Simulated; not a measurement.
## Ta wire along [110], 5 atoms a period: bands by functional and under strain

Aim: is the Ta wire along [110], 5 atoms a period a metal or a semiconductor?

Method: DFT PBE, plane waves, PAW; relaxation of a wire's period, in the first sound run; inputs show where later runs differ.

**1. The starting structure**

The cell holds 5 atoms: 5 Ta. Cell: a = 10.120 Å, b = 11.495 Å, c = 4.695 Å, α = 90.0°, β = 90.0°, γ = 90.0°. Vacuum lies along a and b. The structure's axis is c.

**2. The relaxed wire**

Band widths follow the bond lengths, so the wire is relaxed first. The atoms and the third cell vector are free; the box across stays fixed as vacuum. A Fermi-Dirac smearing is set since the result may be a metal. The pressure printed is a third of the stress's trace over the whole box, vacuum included; only the stress along the axis is relaxed.

Input file input.yaml:

```yaml
crystal:
  lattice:
    - [10.12, 0.0, 0.0]
    - [0.0, 11.495, 0.0]
    - [0.0, 0.0, 4.6951890271]
  atoms:
    - { symbol: Ta, position: [0.5, 0.500008222, 0.0] }
    - { symbol: Ta, position: [0.335968379, 0.500008222, 0.5] }
    - { symbol: Ta, position: [0.5, 0.295780774, 0.5] }
    - { symbol: Ta, position: [0.5, 0.70423567, 0.5] }
    - { symbol: Ta, position: [0.664031621, 0.500008222, 0.5] }
kpoints:
  mp_grid: { grid: [1, 1, 18] }
scf:
  occupations: { method: fermi_dirac, width: 0.05 }
hamiltonian:
  xc: pbe
relax:
  cell: { fix: [a, b, alpha, beta, gamma] }
  max_steps: 60
```

The run is started by

```
$ dft run input.yaml --threads 8 --pin off --max-ram 16384MiB --backend cpu --events-out ev --progress --plain --runs-dir out
```

Numbers of over 12 decimals in the logs are rounded to 6 here.

Output:

```text
Engine: dft, aarch64-unknown-linux-gnu
Pseudopotentials: kind: paw
Pseudopotential: Ta, paw, valence charge 13, recommended cutoff 420 eV (normal), Ta.paw
Functional definition: PBE
  parameter kappa = 0.804
  parameter beta = 0.066725
  exchange = pbe_x(kappa = kappa, mu = beta*pi^2/3)
  correlation = pbe_c(beta = beta)
Crystal: 5 atoms, lattice volume = 546.189 Å³
Basis set: ecut = 420 eV, 10641 PW (Γ), exchange–correlation on 144×160×64 points (8 copies of the dense FFT grid, shifted against one another)
Bands: 39, of which v1, the nominal top of the filled ones, is band 33 counted from 1 (32 counted from 0)
Symmetry: 8 space group operations
Space group: Pmmm (ITA 47), of the structure as read, at distance tolerance 8.2e-5 Å
k-points: 10 of 18
Non-local potential: Ta, projectors of the file, l = 0: 3, l = 1: 2, l = 2: 2, l = 3: 1
PAW form: soft (Blöchl's): semilocal exchange-correlation on the pseudo side does not see the compensation charge
PAW one-centre angular grid: Ta, 590 points (default); XC on 64 Gauss nodes
Initial density: superposition of atomic densities (neutral atoms: chi_scale 0, normalization atom), corrected by the library's trained network
Initial wavefunctions: pseudopotential atomic-orbital guess
Functional: x = pbe(κ = 0.804, μ = 0.219515), c = pbe(β = 0.066725)
SCF iter   1: F=—  HF=-49645.033136 eV  |F-HF|=—  |Δ(HF+E_count)|=         —  Δρ=7.99e-3  dr2=5.93e-1  ethr=1.77e-3  ⟨swp⟩=8.4  Hψ=1676  notcnv=0
preconditioner: auto → LDOS  [metal: Δε(μ)=0.236 eV  Ē_g=2.245 eV  σ=0.050 eV  W_gap=0.50  n_scr=74 (ndim 8)  ℏωp=7.9 eV  f_vac=0.567  D(μ)=8.32/eV (n_scr^D=44)  β→1.0]
SCF iter   2: F=—  HF=-49645.043156 eV  |F-HF|=—  |Δ(HF+E_count)|=   1.00e-2  Δρ=6.84e-3  dr2=8.27e-1  ethr=9.12e-4  ⟨swp⟩=4.6  Hψ=814  notcnv=0
SCF iter   3: F=—  HF=-49644.969555 eV  |F-HF|=—  |Δ(HF+E_count)|=   7.36e-2  Δρ=1.76e-3  dr2=2.10e-2  ethr=9.12e-4  ⟨swp⟩=3.1  Hψ=612  notcnv=0
SCF iter   4: F=—  HF=-49644.970748 eV  |F-HF|=—  |Δ(HF+E_count)|=   1.19e-3  Δρ=1.10e-3  dr2=2.37e-2  ethr=3.23e-5  ⟨swp⟩=2.1  Hψ=574  notcnv=0
SCF iter   5: F=—  HF=-49644.969578 eV  |F-HF|=—  |Δ(HF+E_count)|=   1.17e-3  Δρ=4.48e-4  dr2=2.45e-3  ethr=3.23e-5  ⟨swp⟩=1.7  Hψ=481  notcnv=0
SCF iter   6: F=—  HF=-49644.969461 eV  |F-HF|=—  |Δ(HF+E_count)|=   1.17e-4  Δρ=2.26e-4  dr2=1.23e-3  ethr=3.77e-6  ⟨swp⟩=2.2  Hψ=517  notcnv=0
SCF iter   7: F=—  HF=-49644.969427 eV  |F-HF|=—  |Δ(HF+E_count)|=   3.45e-5  Δρ=8.05e-5  dr2=1.15e-4  ethr=1.89e-6  ⟨swp⟩=2.0  Hψ=447  notcnv=0
SCF iter   8: F=—  HF=-49644.969431 eV  |F-HF|=—  |Δ(HF+E_count)|=   4.17e-6  Δρ=1.74e-5  dr2=2.84e-6  ethr=1.77e-7  ⟨swp⟩=2.6  Hψ=477  notcnv=0
SCF iter   9: F=—  HF=-49644.969621 eV  |F-HF|=—  |Δ(HF+E_count)|=   1.90e-4  Δρ=6.49e-6  dr2=4.94e-7  ethr=4.37e-9  ⟨swp⟩=2.8  Hψ=562  notcnv=0
SCF iter  10: F=-49644.969621 eV  HF=-49644.969621 eV  |F-HF|=1.01e-8  |Δ(HF+E_count)|=   1.40e-7  Δρ=1.87e-6  dr2=3.54e-8  ethr=1.54e-10  ⟨swp⟩=6.2  Hψ=1551  notcnv=0
SCF 1 converged in 10 iterations: F = -49644.969621 eV  dr2 = 3.54e-8
  greatest PAW one-centre occupation: 0.999 electrons in one spin orbital (limit 2), on the Ta atom at site 4 (counted from 0), in its partial waves of l = 0
relax step   1: F+E_penalty+E_count = -49644.96962069 eV  Δ(F+E_penalty+E_count) = +0.000e0 eV  max|allowed force component| = 5.323e0 eV/Å  Δτ_max = 0.0000 Å  P = -5.391 GPa  Ω = 546.189 Å³  fix = [a, b, alpha, beta, gamma]  reactions: a -3.755, b -7.311 GPa  (10 SCF iters, dr2 threshold 1.00e-7 eV, accepted)
Crystal: 5 atoms, lattice volume = 540.433 Å³
Basis set: ecut = 420 eV, 10557 PW (Γ), exchange–correlation on 144×160×64 points (8 copies of the dense FFT grid, shifted against one another)
Initial density: handed on by an earlier stage of this run
Initial wavefunctions: those handed on with the density
iter 1 solved again at ethr=2.93e-3 eV; its pass at ethr=3.10e-3 eV (dr2=1.91e0 eV) is discarded
SCF iter   1: F=—  HF=-49647.906707 eV  |F-HF|=—  |Δ(HF+E_count)|=         —  Δρ=1.23e-2  dr2=1.95e0  ethr=2.93e-3  ⟨swp⟩=1.0  Hψ=2269  notcnv=0
preconditioner: auto → LDOS  [metal: Δε(μ)=0.032 eV  Ē_g=2.707 eV  σ=0.050 eV  W_gap=0.16  n_scr=74 (ndim 8)  ℏωp=8.0 eV  f_vac=0.607  D(μ)=6.58/eV (n_scr^D=26)  β→1.0]
SCF iter   2: F=—  HF=-49648.094933 eV  |F-HF|=—  |Δ(HF+E_count)|=   1.88e-1  Δρ=1.26e-2  dr2=3.69e0  ethr=2.93e-3  ⟨swp⟩=4.3  Hψ=804  notcnv=0
SCF iter   3: F=—  HF=-49647.623963 eV  |F-HF|=—  |Δ(HF+E_count)|=   4.71e-1  Δρ=1.85e-3  dr2=3.50e-2  ethr=2.93e-3  ⟨swp⟩=3.2  Hψ=741  notcnv=0
SCF iter   4: F=—  HF=-49647.625854 eV  |F-HF|=—  |Δ(HF+E_count)|=   1.89e-3  Δρ=5.51e-4  dr2=4.41e-3  ethr=5.38e-5  ⟨swp⟩=3.1  Hψ=721  notcnv=0
SCF iter   5: F=—  HF=-49647.625846 eV  |F-HF|=—  |Δ(HF+E_count)|=   8.67e-6  Δρ=2.29e-4  dr2=5.64e-4  ethr=6.78e-6  ⟨swp⟩=2.0  Hψ=518  notcnv=0
SCF iter   6: F=—  HF=-49647.626020 eV  |F-HF|=—  |Δ(HF+E_count)|=   1.74e-4  Δρ=1.58e-4  dr2=3.80e-4  ethr=8.67e-7  ⟨swp⟩=2.5  Hψ=676  notcnv=0
SCF iter   7: F=—  HF=-49647.626230 eV  |F-HF|=—  |Δ(HF+E_count)|=   2.11e-4  Δρ=5.02e-5  dr2=3.85e-5  ethr=5.84e-7  ⟨swp⟩=2.0  Hψ=494  notcnv=0
SCF iter   8: F=—  HF=-49647.626236 eV  |F-HF|=—  |Δ(HF+E_count)|=   5.32e-6  Δρ=1.32e-5  dr2=2.03e-6  ethr=5.93e-8  ⟨swp⟩=2.0  Hψ=513  notcnv=0
SCF iter   9: F=—  HF=-49647.626236 eV  |F-HF|=—  |Δ(HF+E_count)|=   7.26e-7  Δρ=6.17e-6  dr2=6.46e-7  ethr=7.69e-10  ⟨swp⟩=6.1  Hψ=1581  notcnv=0
SCF iter  10: F=-49647.626236 eV  HF=-49647.626236 eV  |F-HF|=3.73e-8  |Δ(HF+E_count)|=   1.48e-8  Δρ=2.36e-6  dr2=5.78e-8  ethr=7.69e-10  ⟨swp⟩=5.0  Hψ=1306  notcnv=0
SCF 2 converged in 10 iterations: F = -49647.626236 eV  dr2 = 5.78e-8
  greatest PAW one-centre occupation: 1.000 electrons in one spin orbital (limit 2), on the Ta atom at site 4 (counted from 0), in its partial waves of l = 0
relax step   2: F+E_penalty+E_count = -49647.62623641 eV  Δ(F+E_penalty+E_count) = -2.657e0 eV  max|allowed force component| = 3.254e0 eV/Å  Δτ_max = 0.1950 Å  P = -3.020 GPa  Ω = 540.433 Å³  energy of the carried Pulay correction = +2.620e-4 eV  fix = [a, b, alpha, beta, gamma]  reactions: a -1.327, b -4.131 GPa  (10 SCF iters, dr2 threshold 5.00e-7 eV, accepted)
Crystal: 5 atoms, lattice volume = 532.560 Å³
Basis set: ecut = 420 eV, 10441 PW (Γ), exchange–correlation on 144×160×64 points (8 copies of the dense FFT grid, shifted against one another)
iter 1 solved again at ethr=2.18e-3 eV; its pass at ethr=3.10e-3 eV (dr2=1.42e0 eV) is discarded
SCF iter   1: F=—  HF=-49648.587210 eV  |F-HF|=—  |Δ(HF+E_count)|=         —  Δρ=1.23e-2  dr2=1.46e0  ethr=2.18e-3  ⟨swp⟩=1.0  Hψ=2206  notcnv=0
[...]
SCF iter   8: F=—  HF=-49648.353630 eV  |F-HF|=—  |Δ(HF+E_count)|=   2.14e-6  Δρ=7.48e-6  dr2=5.18e-7  ethr=2.53e-8  ⟨swp⟩=2.0  Hψ=517  notcnv=0
SCF iter   9: F=-49648.353630 eV  HF=-49648.353630 eV  |F-HF|=4.87e-8  |Δ(HF+E_count)|=   2.44e-7  Δρ=3.07e-6  dr2=9.46e-8  ethr=7.69e-10  ⟨swp⟩=6.0  Hψ=1464  notcnv=0
SCF 3 converged in 9 iterations: F = -49648.353630 eV  dr2 = 9.46e-8
relax step   3: F+E_penalty+E_count = -49648.35363025 eV  Δ(F+E_penalty+E_count) = -7.274e-1 eV  max|allowed force component| = 8.456e-1 eV/Å  Δτ_max = 0.1948 Å  P = -0.376 GPa  Ω = 532.560 Å³  energy of the carried Pulay correction = +6.248e-4 eV  fix = [a, b, alpha, beta, gamma]  reactions: a +0.225, b +1.014 GPa  (9 SCF iters, dr2 threshold 5.00e-7 eV, accepted)
[...]
relax step   4: F+E_penalty+E_count = -49648.67422158 eV  Δ(F+E_penalty+E_count) = -3.206e-1 eV  max|allowed force component| = 3.991e-1 eV/Å  Δτ_max = 0.0457 Å  P = -0.215 GPa  Ω = 505.924 Å³  energy of the carried Pulay correction = +1.893e-3 eV  fix = [a, b, alpha, beta, gamma]  reactions: a +0.403, b -0.143 GPa  (8 SCF iters, dr2 threshold 5.00e-7 eV, accepted)
[...]
relax step   5: F+E_penalty+E_count = -49648.74510590 eV  Δ(F+E_penalty+E_count) = -7.088e-2 eV  max|allowed force component| = 3.576e-1 eV/Å  Δτ_max = 0.1069 Å  P = +0.277 GPa  Ω = 478.615 Å³  energy of the carried Pulay correction = +3.261e-3 eV  fix = [a, b, alpha, beta, gamma]  reactions: a -0.054, b +0.488 GPa  (8 SCF iters, dr2 threshold 5.00e-7 eV, accepted)
[...]
relax step   6: F+E_penalty+E_count = -49648.76367378 eV  Δ(F+E_penalty+E_count) = -1.857e-2 eV  max|allowed force component| = 9.111e-2 eV/Å  Δτ_max = 0.0288 Å  P = -0.058 GPa  Ω = 486.247 Å³  energy of the carried Pulay correction = +2.872e-3 eV  fix = [a, b, alpha, beta, gamma]  reactions: a -0.081, b -0.013 GPa  (7 SCF iters, dr2 threshold 5.00e-7 eV, accepted)
[...]
relax step   7: F+E_penalty+E_count = -49648.76416577 eV  Δ(F+E_penalty+E_count) = -4.920e-4 eV  max|allowed force component| = 2.547e-2 eV/Å  Δτ_max = 0.0074 Å  P = +0.028 GPa  Ω = 486.093 Å³  energy of the carried Pulay correction = +2.879e-3 eV  fix = [a, b, alpha, beta, gamma]  reactions: a +0.043, b +0.025 GPa  (6 SCF iters, dr2 threshold 5.00e-7 eV, accepted)
[...]
relax step   8: F+E_penalty+E_count = -49648.76421039 eV  Δ(F+E_penalty+E_count) = -4.462e-5 eV  max|allowed force component| = 2.548e-4 eV/Å  Δτ_max = 0.0018 Å  P = +0.012 GPa  Ω = 486.063 Å³  energy of the carried Pulay correction = +2.881e-3 eV  fix = [a, b, alpha, beta, gamma]  reactions: a +0.015, b +0.020 GPa  (6 SCF iters, dr2 threshold 4.05e-8 eV, accepted)
Basis set: ecut = 420 eV, 9451 PW (Γ), exchange–correlation on 144×160×60 points (8 copies of the dense FFT grid, shifted against one another)
Initial wavefunctions: pseudopotential atomic-orbital guess (no wavefunctions were taken with the density)
iter 1 solved again at ethr=3.34e-6 eV; its pass at ethr=3.10e-3 eV (dr2=2.17e-3 eV) is discarded
SCF iter   1: F=—  HF=-49648.762444 eV  |F-HF|=—  |Δ(HF+E_count)|=         —  Δρ=4.95e-5  dr2=1.36e-6  ethr=3.34e-6  ⟨swp⟩=3.8  Hψ=2647  notcnv=0
eigensolver tolerance schedule: the retry pair's looser diagonalisation over-reported the residual by 1593.16 of it (diagonalisation noise at an unbounded share of the residual, at the tolerance the schedule requests for it); recorded, not acted on — ethr = c·dr2/N_el stays at c = 1.0e-1
preconditioner: auto → LDOS  [metal: Δε(μ)=0.059 eV  Ē_g=2.824 eV  σ=0.050 eV  W_gap=0.28  n_scr=62 (ndim 8)  ℏωp=8.4 eV  f_vac=0.611  D(μ)=4.72/eV (n_scr^D=16)  β→1.0]
SCF iter   2: F=—  HF=-49648.762686 eV  |F-HF|=—  |Δ(HF+E_count)|=   2.42e-4  Δρ=8.10e-6  dr2=5.73e-7  ethr=2.09e-9  ⟨swp⟩=3.7  Hψ=1033  notcnv=0
SCF iter   3: F=—  HF=-49648.762686 eV  |F-HF|=—  |Δ(HF+E_count)|=   4.36e-8  Δρ=4.43e-6  dr2=4.41e-7  ethr=8.82e-10  ⟨swp⟩=2.0  Hψ=662  notcnv=0
SCF iter   4: F=—  HF=-49648.762686 eV  |F-HF|=—  |Δ(HF+E_count)|=   5.79e-8  Δρ=1.68e-6  dr2=5.11e-8  ethr=6.79e-10  ⟨swp⟩=2.0  Hψ=464  notcnv=0
SCF iter   5: F=—  HF=-49648.762686 eV  |F-HF|=—  |Δ(HF+E_count)|=   1.02e-8  Δρ=3.68e-7  dr2=2.32e-9  ethr=7.86e-11  ⟨swp⟩=2.0  Hψ=512  notcnv=0
SCF iter   6: F=—  HF=-49648.762686 eV  |F-HF|=—  |Δ(HF+E_count)|=  2.91e-10  Δρ=7.14e-8  dr2=5.74e-11  ethr=3.57e-12  ⟨swp⟩=2.3  Hψ=591  notcnv=0
SCF iter   7: F=-49648.762686 eV  HF=-49648.762686 eV  |F-HF|=7.28e-12  |Δ(HF+E_count)|=  1.46e-11  Δρ=3.15e-8  dr2=1.42e-11  ethr=1.00e-12  ⟨swp⟩=5.3  Hψ=1488  notcnv=0
SCF 9 converged in 7 iterations: F = -49648.762686 eV  dr2 = 1.42e-11
relax step   9: F+E_penalty+E_count = -49648.76268626 eV  Δ(F+E_penalty+E_count) = +1.524e-3 eV  max|allowed force component| = 3.459e-4 eV/Å  Δτ_max = 0.0000 Å  P = +0.009 GPa  Ω = 486.063 Å³  fix = [a, b, alpha, beta, gamma]  reactions: a +0.015, b +0.019 GPa  stress off target by 5.73e-3 GPa on what of the cell is left free  SCF on the basis re-selected at this cell (its energy is not comparable with the rows above)  (7 SCF iters)
basis re-selected at this cell: Δ(F+E_penalty+E_count) = +1.524e-3 eV, ΔP = -0.003 GPa vs the last step (what re-selecting the basis moved, of the pressure what is left beyond the Pulay correction that the steps carried, after the strain that the cell walked since its last selection, with what the two solves' SCF thresholds leave and, on support functions, any second-order correction that the steps lacked; it is no measure of the basis error at this ecutwfc). The dense FFT grid was sized anew with the basis: this SCF ran on 72×80×30 points, the steps before it on 72×80×32, so part of this shift can come from that change (see relax.cell in the input reference). [rest of the remark cut]
SCF converged after 7 iterations
Free energy (F): -49648.762686 eV
Harris-Foulkes:  -49648.762686 eV  (|F-HF|=7.28e-12)
Internal energy: -49648.721489 eV  (E = F + TS)
E sigma→0 (E₀):  -49648.742087 eV
Entropy (-TS):   -0.041198 eV (-8.240 meV/atom)
Fermi energy:    0.896048 eV
--- Per-component energies (eV) ---
  E_band       = -1674.317613
  E_kinetic    = 1820.614763
  E_local      = -18513.494603  (includes V_loc(G=0)·N_el)
  E_nonlocal   = 84.907768
  E_hartree    = 8251.267598
  E_xc         = -1080.684271
  E_vxc        = -1004.542127  (∫ρ·V_xc dr)
  E_paw        = -41984.028095  (= ΣΔE_a)
  E_vpaw       = -564.339499  (= ΣTr[D̂ρ^β])
  E_aug_tail   = 0.000743  (compensation charges beyond the density's cutoff)
  E_ewald      = 1772.694608
  E_smearing   = -0.041198  (= −TS)
  E_closure    = -0.000000  (closes the sum)
  Σ components = -49648.762686   (vs F -49648.762686, Δ=0.00e0)
--- Forces (eV/Å), atoms counted from 1 ---
  atom   1  Ta     0.00000000     0.00000000     0.00000000
  atom   2  Ta    -0.00017454     0.00000000     0.00000000
  atom   3  Ta     0.00000000    -0.00034590     0.00000000
  atom   4  Ta     0.00000000     0.00034590     0.00000000
  atom   5  Ta     0.00017454     0.00000000     0.00000000
  max |Σ_I F_I| component: 5.42e-20 eV/Å
--- Stress (GPa, compression-positive) ---
        0.014579       0.000000       0.000000
        0.000000       0.018959       0.000000
        0.000000       0.000000      -0.005730
  P = ⅓ Tr σ = 0.0093 GPa (0.093 kbar)
--- Relaxed structure (8 steps of the walk, 8 accepted, 1 SCFs on fresh bases) ---
  F+E_penalty+E_count = -49648.76268626 eV   max|allowed force component| = 3.459e-4 eV/Å   (the final SCF, on the basis selected at the relaxed cell)
  cell:  # Å, volume = 486.0629 Å³
    - [10.12, 0.0, 0.0]
    - [0.0, 11.495, 0.0]
    - [0.0, 0.0, 4.178333]
  atoms:
    - { symbol: Ta, position: [0.5, 0.500008222, 0.0] }
    - { symbol: Ta, position: [0.341462, 0.500008222, 0.500000] }
    - { symbol: Ta, position: [0.5, 0.327172, 0.500000] }
    - { symbol: Ta, position: [0.5, 0.672844, 0.500000] }
    - { symbol: Ta, position: [0.658538, 0.500008222, 0.500000] }
```

The job ended after 16 s (8 threads of Arm Neoverse V2, shared host; peak memory 1.3 GiB; 1.9 min of CPU time).

Step by step:

```csv
step,energy less that of the first step (eV),largest force component (eV/Å),pressure (GPa),volume (Å³)
1,0.0000,5.3230,-5.39,546.19
2,-2.6566,3.2543,-3.02,540.43
3,-3.3840,0.8456,-0.38,532.56
4,-3.7046,0.3991,-0.21,505.92
5,-3.7755,0.3576,0.28,478.61
6,-3.7941,0.0911,-0.06,486.25
7,-3.7945,0.0255,0.03,486.09
8,-3.7946,0.0003,0.01,486.06
9*,-3.7931,0.0003,0.01,486.06
```

Relaxation steps marked * repeat the geometry before them on a plane-wave basis chosen anew for their cell, so energy and pressure can jump there.

The run keeps the 8 symmetry operations that it works with, so distortions that break them were not tested.

```csv
cell as run,before,after,change
c (Å),4.695,4.178,-11.0 %
```

The atoms that moved most (Å, along periodic axes as changes of fractional coordinates times the final cell, across vacuum about the mean position):

```csv
atom,dx,dy,dz,length
Ta4,0.000,-0.361,0.000,0.361
Ta3,0.000,0.361,0.000,0.361
Ta2,0.056,0.000,0.000,0.056
Ta5,-0.056,0.000,0.000,0.056
```

Final coordinates:

```xyz
5
Lattice="10.1200 0.0000 0.0000 0.0000 11.4950 0.0000 0.0000 0.0000 4.1783" Properties=species:S:1:pos:R:3
Ta    5.0600    5.7476    0.0000
Ta    3.4556    5.7476    2.0892
Ta    5.0600    3.7608    2.0892
Ta    5.0600    7.7343    2.0892
Ta    6.6644    5.7476    2.0892
```

This step gave:

* energy at zero smearing: -49648.7421 eV
* cell length along the wire: 4.178 Å

The cell's length comes to 4.178 Å with spin left out.

(Continued in part 2 of 3.)

[Logs are printed without paths, hosts, clocks, repeated set-up lines and the standing remarks that a program may print on its own settings, such as how far it seeks lower states.]

[Hosts, paths, dates, database ids (printed as entryN), source tags and the programs' standing remarks are cut or masked in the printed files.]
